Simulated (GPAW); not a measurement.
Computed results, one entry a study.

## Near-edge structure at the Te K edge of zinc-blende (ZnTe)₁₋ₓ(CdTe)ₓ at x = 1

The structure is cubic, space group F-43m (No. 216). Conventional cell: a = 6.481 Å, b = 6.481 Å, c = 6.481 Å, α = 90.00°, β = 90.00°, γ = 90.00°. Nearest to Cd lie 4 Te at 2.81 Å. Nearest to Te lie 4 Cd at 2.81 Å. 16-atom zinc-blende cell, 8 of 8 Zn sites taken by Cd at random, lattice constants typed for the ends and interpolated (Vegard). Farther neighbours and most contacts between anions are not listed.

- method: X-ray absorption from dipole matrix elements to empty bands, plane-wave PAW PBE (and 1 further level or step)
- program: GPAW 26.7.0
- settings of one run: absorber element Te, edge K, core hole XCH, cutoff 400 eV, 3×3×3 k-mesh, smearing width 0.04 eV, charge keyword -1 e, hole distance 9.166 Å, k mesh spectrum 3×3×3, empty bands 277, broadening Gaussian full width 9.89 eV, core width tabulated 9.89 eV
- cost: 3 runs, 6 min in all on 4 MPI ranks of Arm Neoverse V2, shared host (the runs of this entry)
- absorber and edge: Te K, atom 2 of the ground-state input (counted from 1)
- surroundings: 4 Cd at 2.81 Å (tetrahedral)
- highest intensity below 24 eV: 7.0 eV above the zero, height 1.10

The Te K edge of atom 2, with 4 Cd at 2.81 Å (tetrahedral), has its highest intensity of the first 24 eV at 7.0 eV above the zero, 1.1 times the mean level of the first 20 eV (Gaussian full width 9.89 eV). The script folds with a Gaussian, whereas the core hole's own line is a Lorentzian, so the onset is too steep and the first peak too high.

[Hosts, paths, dates, database ids (printed as entryN), source tags and the programs' standing remarks are cut or masked in the printed files.]

[Lists of maxima count a maximum above −3 eV only where it reaches 4 % of the highest in the window and stands out from its surroundings by 2 % of it (1.5 % where it reaches 55 %); shoulders and weaker maxima are passed over, and of the rest the first, up to two pre-edge ones and the few strongest are named.]
